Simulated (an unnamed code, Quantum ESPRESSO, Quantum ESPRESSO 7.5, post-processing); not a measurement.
# Thickness dependence of 1T-CdCl2

What does each added layer of 1T-CdCl2 bring in screening, and what does it do to the gap?

Main program and level: Quantum ESPRESSO 7.5; plane-wave DFT, LDA, GBRV ultrasoft pseudopotentials (geometry by the unnamed code with PAW datasets; geometry under PBE and PBE-D3(BJ)).

Report form: the programs' logs are mostly left out.

### 1. Starting point

The cell holds 3 atoms: 2 Cl and 1 Cd. Its edges and angles: a = 3.910 Å, b = 3.910 Å, c = 18.789 Å, α = 90.0°, β = 90.0°, γ = 120.0°. It derives from CdCl2. Vacuum lies along c.

### 2. Geometry from the unnamed code, 1 layer

A relaxation in the unnamed code fixes the structure of this slab for the runs on it.

input.yaml

```yaml
crystal:
  lattice:
    - [3.91, 0.0, 0.0]
    - [-1.955, 3.3861593288, 0.0]
    - [0.0, 0.0, 18.788854382]
  atoms:
    - { symbol: Cl, position: [0.6666666667, 0.3333333333, 0.4523958634] }
    - { symbol: Cd, position: [0.0, 0.0, 0.5] }
    - { symbol: Cl, position: [0.3333333333, 0.6666666667, 0.5476041366] }
kpoints:
  mp_grid: { grid: [6, 6, 1] }
hamiltonian:
  xc: pbe
scf:
  occupations: { method: fermi_dirac, width: 0.05 }
  convergence: { dr2_threshold: 1.0e-08 }
efield:
  axis: 3
  dipole_correction: true
  ramp_position: 0.97
  ramp_width: 0.04
relax:
  f_tol: 0.01
  cell: { fix: [c, alpha, beta] }
output:
  write_potential: true
  write_density: true
  volumetric_format: npy
```

On the command line:

```bash
dft run input.yaml --threads 4 --pin off --max-ram 8192MiB --backend cpu --events-out ev --progress --plain --runs-dir out
```

Elapsed: 5.7 s, on 4 threads of Arm Neoverse V2, shared host; peak memory 0.49 GiB.

Relaxation path:

| step | energy less that of the first step (eV) | largest force component (eV/Å) | pressure (GPa) | volume (Å³) |
| --- | --- | --- | --- | --- |
| 1 | 0.0000 | 3.9775 | 6.57 | 248.76 |
| 2 | -1.3633 | 2.0232 | 2.90 | 255.31 |
| 3 | -1.8838 | 0.7157 | 0.88 | 254.82 |
| 4 | -1.9667 | 0.2527 | -0.38 | 250.82 |
| 5 | -1.9761 | 0.0336 | -0.09 | 250.32 |
| 6 | -1.9767 | 0.0076 | -0.02 | 249.27 |
| 7* | -1.9767 | 0.0076 | -0.02 | 249.27 |

Relaxation steps marked * repeat the geometry before them on a plane-wave basis chosen anew for their cell, so energy and pressure can jump there.

Forces are held to the 6 operations that the run works with; a distortion that breaks them can't arise in this run.

```
cell as run  before  after  change
      a (Å)   3.910  3.914  +0.1 %
      b (Å)   3.910  3.914  +0.1 %
```

The atoms that moved most (Å, along periodic axes as changes of fractional coordinates times the final cell, across vacuum about the mean position):

```
atom     dx     dy      dz  length
 Cl1  0.000  0.000  -0.537   0.537
 Cl3  0.000  0.000   0.536   0.536
```

The relaxed structure:

```xyz
3
Lattice="3.9140 0.0000 0.0000 -1.9570 3.3896 0.0000 0.0000 0.0000 18.7889" Properties=species:S:1:pos:R:3
Cl    1.9570    1.1299    7.9632
Cd    0.0000    0.0000    9.3950
Cl    0.0000    2.2597   10.8250
```

Read from the output:

- free energy: -10416.7629 eV
- Fermi energy: -2.510 eV
- gap by band count: 3.897 eV
- symmetry operations: 6
- dipole along the normal: 4.74e-4 e·Å
- vacuum level at the upper face over a Fermi level inside the gap: 6.035 eV
- vacuum level at the lower face over a Fermi level inside the gap: 6.041 eV

### 3. Ground state, 1 layer: no field

The zero-field run is the reference. tefield and dipfield are on already, so that all runs share k-points and boundary.

Level of this step: plane-wave DFT, LDA, GBRV ultrasoft pseudopotentials (Quantum ESPRESSO 7.5).

n1.f0.in

```
&control
  prefix = 'n1.f0'
  outdir = './out'
  pseudo_dir = './pseudo'
  calculation = 'scf'
  tprnfor = .true.
  tefield = .true.
  dipfield = .true.
/
&system
  ibrav = 0
  nat = 3
  ntyp = 2
  ecutwfc = 40
  ecutrho = 200
  occupations = 'smearing'
  smearing = 'fd'
  degauss = 0.004
  edir = 3
  emaxpos = 0.97
  eopreg = 0.04
  eamp = 0.0
  nbnd = 17
/
&electrons
  conv_thr = 1e-09
  mixing_beta = 0.4
  electron_maxstep = 120
  mixing_mode = 'plain'
/
ATOMIC_SPECIES
  Cl  35.4500  cl_lda_v1.4.uspp.F.UPF
  Cd  112.4140  cd_lda_v1.uspp.F.UPF
CELL_PARAMETERS angstrom
  3.91398141386487 0.00000000000000 -0.00000000000000
  -1.95699070693243 3.38960733434711 0.00000000000000
  -0.00000000000000 -0.00000000000000 18.78885438200000
ATOMIC_POSITIONS crystal
  Cl  0.666666666667 0.333333333333 0.423825713985
  Cd  0.000000000000 0.000000000000 0.500032459350
  Cl  0.333333333333 0.666666666667 0.576141826666
K_POINTS automatic
  6 6 1 0 0 0
```

On the command line:

```bash
OMP_NUM_THREADS=1 mpirun -n 4 pw.x -nk 2 -in n1.f0.in > n1.f0.out
```

This step gave:

```
free energy                          : -2466.8978 eV
Fermi energy                         : -3.059 eV
dipole along the normal              : 4.37e-4 e·Å
valence top, on the run's zero       : -4.954 eV
conduction bottom, on the run's zero : -1.346 eV
gap by band count                    : 3.609 eV
```

The run needed 10 iterations to bring the estimated error under 1e-09 Ry; the largest force on any atom, held or free, is 0.50 eV/Å.

### 4. Potential by pp.x, 1 layer

The vacuum level is read from the electrostatic potential (plot_num = 11), averaged over planes.

n1.f0.pot.in

```
&inputpp
  prefix = 'n1.f0'
  outdir = './out'
  filplot = 'n1.f0.pot.dat'
  plot_num = 11
/
```

On the command line:

```bash
OMP_NUM_THREADS=1 mpirun -n 4 pp.x -in n1.f0.pot.in > n1.f0.pot.out
```

Read from the output:

- slope of the potential above: 3.57e-5 eV/Å
- upper vacuum line continued to the top atoms, over the valence top: 8.209 eV
- slope of the potential below: -9.30e-6 eV/Å
- lower vacuum line continued to the bottom atoms, over the valence top: 8.215 eV
- vacuum level at the upper face over the valence top of the mesh: 8.209 eV
- vacuum level at the lower face over the valence top of the mesh: 8.215 eV

Electrostatic potential energy of an electron, with the sawtooth; zero at the highest filled level of the SCF mesh. The potential energy, planar mean by z:

```csv
z (Å),"potential energy, planar mean (eV)"
0.0,8.21
0.5,8.22
1.0,8.22
1.5,8.22
2.0,8.22
2.5,8.22
3.0,8.22
3.5,8.22
4.0,8.22
4.5,8.22
5.0,8.21
5.5,8.21
6.0,8.17
6.5,7.96
7.0,6.81
7.5,1.03
8.0,-6.79
8.5,-1.29
9.0,-2.50
9.5,-3.90
10.0,-1.27
10.5,-3.88
11.0,-5.00
11.5,4.58
12.0,7.53
12.5,8.08
13.0,8.19
13.5,8.20
14.0,8.21
14.5,8.21
15.0,8.21
15.5,8.21
16.0,8.21
16.5,8.21
17.0,8.21
17.5,8.21
18.0,8.21
18.5,8.21
```

### 5. SCF with pw.x, 1 layer: field 0.1 V/Å

eamp is the field in Hartree atomic units (1 a.u. = 51.42 V/Å). With dipfield on, it is the field in the vacuum beside an isolated sheet. The run starts from the density of the one before.

n1.f1.in is the input of step 3 with these lines changed:

```diff
@@ -1,3 +1,3 @@
 &control
-  prefix = 'n1.f0'
+  prefix = 'n1.f1'
   outdir = './out'
@@ -21,3 +21,3 @@
   eopreg = 0.04
-  eamp = 0.0
+  eamp = 0.00194469
   nbnd = 17
@@ -29,2 +29,3 @@
   mixing_mode = 'plain'
+  startingpot = 'file'
 /
```

On the command line:

```bash
cp -r out/n1.f0.save out/n1.f1.save
OMP_NUM_THREADS=1 mpirun -n 4 pw.x -nk 2 -in n1.f1.in > n1.f1.out
```

This step gave:

```
free energy                          : -2466.8993 eV
Fermi energy                         : -2.473 eV
dipole along the normal              : 0.02958 e·Å
valence top, on the run's zero       : -4.939 eV
conduction bottom, on the run's zero : -1.332 eV
gap by band count                    : 3.607 eV
```

### 6. Electrostatic potential, 1 layer

n1.f1.pot.in

```
&inputpp
  prefix = 'n1.f1'
  outdir = './out'
  filplot = 'n1.f1.pot.dat'
  plot_num = 11
/
```

On the command line:

```bash
OMP_NUM_THREADS=1 mpirun -n 4 pp.x -in n1.f1.pot.in > n1.f1.pot.out
```

This step gave:

```
slope of the potential above                                          : 0.1000 eV/Å
upper vacuum line continued to the top atoms, over the valence top    : 8.153 eV
slope of the potential below                                          : 0.09999 eV/Å
lower vacuum line continued to the bottom atoms, over the valence top : 8.271 eV
```

The slope in the vacuum is 0.100 eV/Å for an applied 0.10 V/Å, as it should be.

### 7. Bands along a path, 1 layer: no field

A bands run reads the converged density and follows the path given under K_POINTS.

n1.f0.bands.in is the input of step 5 with these lines changed:

```diff
@@ -1,7 +1,6 @@
 &control
-  prefix = 'n1.f1'
+  prefix = 'n1.f0.bands'
   outdir = './out'
   pseudo_dir = './pseudo'
-  calculation = 'scf'
-  tprnfor = .true.
+  calculation = 'bands'
   tefield = .true.
@@ -21,3 +20,3 @@
   eopreg = 0.04
-  eamp = 0.00194469
+  eamp = 0.0
   nbnd = 17
@@ -25,7 +24,6 @@
 &electrons
-  conv_thr = 1e-09
+  conv_thr = 1e-07
   mixing_beta = 0.4
   electron_maxstep = 120
-  mixing_mode = 'plain'
-  startingpot = 'file'
+  mixing_mode = 'local-TF'
 /
@@ -42,3 +40,7 @@
   Cl  0.333333333333 0.666666666667 0.576141826666
-K_POINTS automatic
-  6 6 1 0 0 0
+K_POINTS crystal_b
+4
+  0.0000000000 0.0000000000 0.0000000000 12
+  0.5000000000 0.0000000000 0.0000000000 12
+  0.3333333333 0.3333333333 0.0000000000 12
+  0.0000000000 0.0000000000 0.0000000000 1
```

On the command line:

```bash
cp -r out/n1.f0.save out/n1.f0.bands.save
cp out/n1.f0.xml out/n1.f0.bands.xml
OMP_NUM_THREADS=1 mpirun -n 4 pw.x -nk 4 -in n1.f0.bands.in > n1.f0.bands.out
```

This step gave:

- dipole along the normal: 4.37e-4 e·Å
- valence top, on the run's zero: -4.954 eV
- conduction bottom, on the run's zero: -1.346 eV
- gap by band count: 3.609 eV

Band numbers count within the set of bands kept for display. Electronic bands along the path, in eV, zero at the highest filled level of the SCF mesh; v1 is the highest filled band, c1 the lowest empty one:

```
  point     v4     v3     v2     v1    c1    c2
      Γ  -0.54  -0.54   0.00   0.00  3.61  5.88
halfway  -0.96  -0.82  -0.32  -0.03  4.56  6.85
      M  -1.38  -1.13  -0.12  -0.04  4.51  6.82
halfway  -1.67  -1.24  -0.23  -0.12  4.81  7.48
      K  -1.94  -1.61  -0.22  -0.22  5.05  8.40
halfway  -1.41  -0.71  -0.28  -0.18  4.74  7.57
      Γ  -0.54  -0.54   0.00   0.00  3.61  5.88
```

Along this path the valence top lies at Γ and the conduction bottom at Γ. The valence levels at Γ and M lie only 0.04 eV apart, so strain, functional or spin-orbit coupling can change their order.

### 8. Polarisability from the dipole between 0 and 0.1 V/A, 1 layer

Numbers from this step:

```
change of slope in the vacuum : 0.10000 eV/Å
polarisability a cell         : 4.197 Å³
sheet polarisability 4πα/A    : 3.976 Å
```

Change of the potential energy, second field less first against z:

| z (Å) | change of the potential energy, second field less first (eV) |
| --- | --- |
| 0 | -0.370 |
| 1 | -0.640 |
| 2 | -0.540 |
| 3 | -0.440 |
| 4 | -0.340 |
| 5 | -0.240 |
| 6 | -0.142 |
| 7 | -0.0608 |
| 8 | -0.0258 |
| 9 | -0.00905 |
| 10 | 0.0130 |
| 11 | 0.0300 |
| 12 | 0.0750 |
| 13 | 0.163 |
| 14 | 0.262 |
| 15 | 0.362 |
| 16 | 0.462 |
| 17 | 0.562 |
| 18 | 0.662 |

### 9. Relaxation with the unnamed code, 2 layers

Level of this step: plane-wave DFT, PBE-D3(BJ), unnamed-code PAW (unnamed code).

System of this step: 1T-CdCl2, 2 layers, AA stacking. The cell holds 6 atoms: 4 Cl and 2 Cd. Cell: a = 3.910 Å, b = 3.910 Å, c = 23.878 Å, α = 90.0°, β = 90.0°, γ = 120.0°. It derives from CdCl2. Vacuum lies along c.

input.yaml, the sections that differ from step 2:

```yaml
crystal:
  lattice:
    - [3.91, 0.0, 0.0]
    - [-1.955, 3.3861593288, 0.0]
    - [0.0, 0.0, 23.877708764]
  atoms:
    - { symbol: Cl, position: [0.6666666667, 0.3333333333, 0.3559805542] }
    - { symbol: Cd, position: [0.0, 0.0, 0.3934392233] }
    - { symbol: Cl, position: [0.3333333333, 0.6666666667, 0.4308978924] }
    - { symbol: Cl, position: [0.6666666667, 0.3333333333, 0.5691021076] }
    - { symbol: Cd, position: [0.0, 0.0, 0.6065607767] }
    - { symbol: Cl, position: [0.3333333333, 0.6666666667, 0.6440194458] }
hamiltonian:
  xc: pbe
  dispersion: d3bj
# kpoints, scf, efield, relax, output: as in step 2
```

On the command line:

```bash
dft run input.yaml --threads 4 --pin off --max-ram 8192MiB --backend cpu --events-out ev --progress --plain --runs-dir out
```

Wall time 16 s (4 threads); peak memory 0.61 GiB.

Step by step:

```
step  energy less that of the first step (eV)  largest force component (eV/Å)  pressure (GPa)  volume (Å³)
   1                                   0.0000                          3.9662            9.78       316.14
   2                                  -2.7185                          1.8600            3.69       328.03
   3                                  -3.5793                          0.6839            1.12       325.06
   4                                  -3.7422                          0.1814            0.15       320.81
   5                                  -3.7962                          0.0575           -0.17       316.70
   6                                  -3.8135                          0.1099           -0.20       307.28
   7                                  -3.8174                          0.0697            0.15       306.09
   8                                  -3.8189                          0.0012            0.00       306.58
  9*                                  -3.8181                          0.0012            0.00       306.58
```

Relaxation steps marked * repeat the geometry before them on a plane-wave basis chosen anew for their cell, so energy and pressure can jump there.

```csv
cell as run,before,after,change
a (Å),3.910,3.850,-1.5 %
b (Å),3.910,3.850,-1.5 %
```

The atoms that moved most (Å, along periodic axes as changes of fractional coordinates times the final cell, across vacuum about the mean position):

```csv
atom,dx,dy,dz,length
Cl6,0.000,0.000,0.956,0.956
Cl1,0.000,0.000,-0.956,0.956
Cd2,0.000,0.000,-0.396,0.396
Cd5,0.000,0.000,0.396,0.396
Cl3,0.000,0.000,0.156,0.156
Cl4,0.000,0.000,-0.156,0.156
```

Final coordinates:

```xyz
6
Lattice="3.8505 0.0000 0.0000 -1.9252 3.3346 0.0000 0.0000 0.0000 23.8777" Properties=species:S:1:pos:R:3
Cl    1.9252    1.1115    7.5441
Cd    0.0000    0.0000    8.9986
Cl    0.0000    2.2231   10.4451
Cl    1.9252    1.1115   13.4327
Cd    0.0000    0.0000   14.8792
Cl    0.0000    2.2231   16.3336
```

Read from the output:

```
free energy                                                      : -20834.7156 eV
Fermi energy                                                     : -0.2934 eV
gap by band count                                                : 3.762 eV
dipole along the normal                                          : -8.47e-8 e·Å
vacuum level at the upper face over a Fermi level inside the gap : 6.029 eV
vacuum level at the lower face over a Fermi level inside the gap : 6.029 eV
```

### 10. Self-consistent run, 2 layers: no field

Level of this step: plane-wave DFT, LDA, GBRV ultrasoft pseudopotentials (Quantum ESPRESSO 7.5).

n2.f0.in

```
&control
  prefix = 'n2.f0'
  outdir = './out'
  pseudo_dir = './pseudo'
  calculation = 'scf'
  tprnfor = .true.
  tefield = .true.
  dipfield = .true.
/
&system
  ibrav = 0
  nat = 6
  ntyp = 2
  ecutwfc = 40
  ecutrho = 200
  occupations = 'smearing'
  smearing = 'fd'
  degauss = 0.004
  edir = 3
  emaxpos = 0.97
  eopreg = 0.04
  eamp = 0.0
  nbnd = 30
/
&electrons
  conv_thr = 1e-09
  mixing_beta = 0.4
  electron_maxstep = 120
  mixing_mode = 'plain'
/
ATOMIC_SPECIES
  Cl  35.4500  cl_lda_v1.4.uspp.F.UPF
  Cd  112.4140  cd_lda_v1.uspp.F.UPF
CELL_PARAMETERS angstrom
  3.85046911602034 -0.00000000000000 -0.00000000000000
  -1.92523455801017 3.33460407096103 -0.00000000000000
  -0.00000000000000 -0.00000000000000 23.87770876400000
ATOMIC_POSITIONS crystal
  Cl  0.666666666667 0.333333333333 0.315946177873
  Cd  -0.000000000000 -0.000000000000 0.376859891891
  Cl  0.333333333333 0.666666666667 0.437439589574
  Cl  0.666666666667 0.333333333333 0.562560410865
  Cd  0.000000000000 0.000000000000 0.623140107225
  Cl  0.333333333333 0.666666666667 0.684053822572
K_POINTS automatic
  6 6 1 0 0 0
```

On the command line:

```bash
OMP_NUM_THREADS=1 mpirun -n 4 pw.x -nk 2 -in n2.f0.in > n2.f0.out
```

Read from the output:

| Property | Result |
| --- | --- |
| free energy | -4933.9718 eV |
| Fermi energy | -1.333 eV |
| dipole along the normal | 0 e·Å |
| valence top, on the run's zero | -2.843 eV |
| conduction bottom, on the run's zero | 0.5923 eV |
| gap by band count | 3.435 eV |

### 11. Potential by pp.x, 2 layers

n2.f0.pot.in

```
&inputpp
  prefix = 'n2.f0'
  outdir = './out'
  filplot = 'n2.f0.pot.dat'
  plot_num = 11
/
```

On the command line:

```bash
OMP_NUM_THREADS=1 mpirun -n 4 pp.x -in n2.f0.pot.in > n2.f0.pot.out
```

Numbers from this step:

| Quantity | Value |
| --- | --- |
| slope of the potential above | 3.15e-5 eV/Å |
| upper vacuum line continued to the top atoms, over the valence top | 8.133 eV |
| slope of the potential below | -1.59e-5 eV/Å |
| lower vacuum line continued to the bottom atoms, over the valence top | 8.133 eV |
| vacuum level at the upper face over the valence top of the mesh | 8.133 eV |
| vacuum level at the lower face over the valence top of the mesh | 8.133 eV |

### 12. Self-consistent run, 2 layers: field 0.1 V/Å

n2.f1.in is the input of step 10 with these lines changed:

```diff
@@ -1,3 +1,3 @@
 &control
-  prefix = 'n2.f0'
+  prefix = 'n2.f1'
   outdir = './out'
@@ -21,3 +21,3 @@
   eopreg = 0.04
-  eamp = 0.0
+  eamp = 0.00194469
   nbnd = 30
@@ -29,2 +29,3 @@
   mixing_mode = 'plain'
+  startingpot = 'file'
 /
```

On the command line:

```bash
cp -r out/n2.f0.save out/n2.f1.save
OMP_NUM_THREADS=1 mpirun -n 4 pw.x -nk 2 -in n2.f1.in > n2.f1.out
```

Read from the output:

- free energy: -4933.9747 eV
- Fermi energy: -1.339 eV
- dipole along the normal: 0.05719 e·Å
- valence top, on the run's zero: -2.757 eV
- conduction bottom, on the run's zero: 0.5917 eV
- gap by band count: 3.348 eV

### 13. Potential by pp.x, 2 layers

n2.f1.pot.in

```
&inputpp
  prefix = 'n2.f1'
  outdir = './out'
  filplot = 'n2.f1.pot.dat'
  plot_num = 11
/
```

On the command line:

```bash
OMP_NUM_THREADS=1 mpirun -n 4 pp.x -in n2.f1.pot.in > n2.f1.pot.out
```

Numbers from this step:

* slope of the potential above: 0.1000 eV/Å
* upper vacuum line continued to the top atoms, over the valence top: 8.099 eV
* slope of the potential below: 0.09998 eV/Å
* lower vacuum line continued to the bottom atoms, over the valence top: 8.026 eV

The slope in the vacuum is 0.100 eV/Å for an applied 0.10 V/Å, as it should be.

### 14. Band structure, 2 layers: no field

n2.f0.bands.in is the input of step 12 with these lines changed:

```diff
@@ -1,7 +1,6 @@
 &control
-  prefix = 'n2.f1'
+  prefix = 'n2.f0.bands'
   outdir = './out'
   pseudo_dir = './pseudo'
-  calculation = 'scf'
-  tprnfor = .true.
+  calculation = 'bands'
   tefield = .true.
@@ -21,3 +20,3 @@
   eopreg = 0.04
-  eamp = 0.00194469
+  eamp = 0.0
   nbnd = 30
@@ -25,7 +24,6 @@
 &electrons
-  conv_thr = 1e-09
+  conv_thr = 1e-07
   mixing_beta = 0.4
   electron_maxstep = 120
-  mixing_mode = 'plain'
-  startingpot = 'file'
+  mixing_mode = 'local-TF'
 /
@@ -45,3 +43,7 @@
   Cl  0.333333333333 0.666666666667 0.684053822572
-K_POINTS automatic
-  6 6 1 0 0 0
+K_POINTS crystal_b
+4
+  0.0000000000 0.0000000000 0.0000000000 12
+  0.5000000000 0.0000000000 0.0000000000 12
+  0.3333333333 0.3333333333 0.0000000000 12
+  0.0000000000 0.0000000000 0.0000000000 1
```

On the command line:

```bash
cp -r out/n2.f0.save out/n2.f0.bands.save
cp out/n2.f0.xml out/n2.f0.bands.xml
OMP_NUM_THREADS=1 mpirun -n 4 pw.x -nk 4 -in n2.f0.bands.in > n2.f0.bands.out
```

Numbers from this step:

* dipole along the normal: 0 e·Å
* valence top, on the run's zero: -2.843 eV
* conduction bottom, on the run's zero: 0.5922 eV
* gap by band count: 3.435 eV

Band numbers count within the set of bands kept for display. Electronic bands along the path, in eV, zero at the highest filled level of the SCF mesh; v1 is the highest filled band, c1 the lowest empty one:

| point | v4 | v3 | v2 | v1 | c1 | c2 | c3 | c4 |
| --- | --- | --- | --- | --- | --- | --- | --- | --- |
| Γ | -0.06 | -0.06 | 0.00 | 0.00 | 3.43 | 3.99 | 5.87 | 5.95 |
| halfway | -0.59 | -0.18 | -0.13 | -0.03 | 4.55 | 4.71 | 6.80 | 7.03 |
| M | -0.24 | -0.19 | -0.16 | -0.04 | 4.46 | 4.58 | 6.66 | 6.77 |
| halfway | -0.42 | -0.36 | -0.20 | -0.11 | 4.82 | 4.84 | 7.26 | 7.45 |
| K | -0.49 | -0.49 | -0.17 | -0.17 | 4.97 | 5.16 | 8.06 | 8.06 |
| halfway | -0.48 | -0.36 | -0.29 | -0.06 | 4.79 | 4.82 | 7.44 | 7.59 |
| Γ | -0.06 | -0.06 | 0.00 | 0.00 | 3.43 | 3.99 | 5.87 | 5.95 |

Along this path the valence top lies at Γ and the conduction bottom at Γ. The valence levels at Γ and M lie only 0.04 eV apart, so strain, functional or spin-orbit coupling can change their order.

(Part 1 of 2 ends here.)

[Logs are printed without paths, hosts, clocks, repeated set-up lines and the standing remarks that a program may print on its own settings, such as how far it seeks lower states.]

[Hosts, paths, dates, database ids (printed as entryN), source tags and the programs' standing remarks are cut or masked in the printed files.]

[Maps of the electrostatic potential energy from the unnamed code leave out the sawtooth potential of an applied field or a dipole correction, so their vacuum need not be flat; planar profiles and work functions include it.]
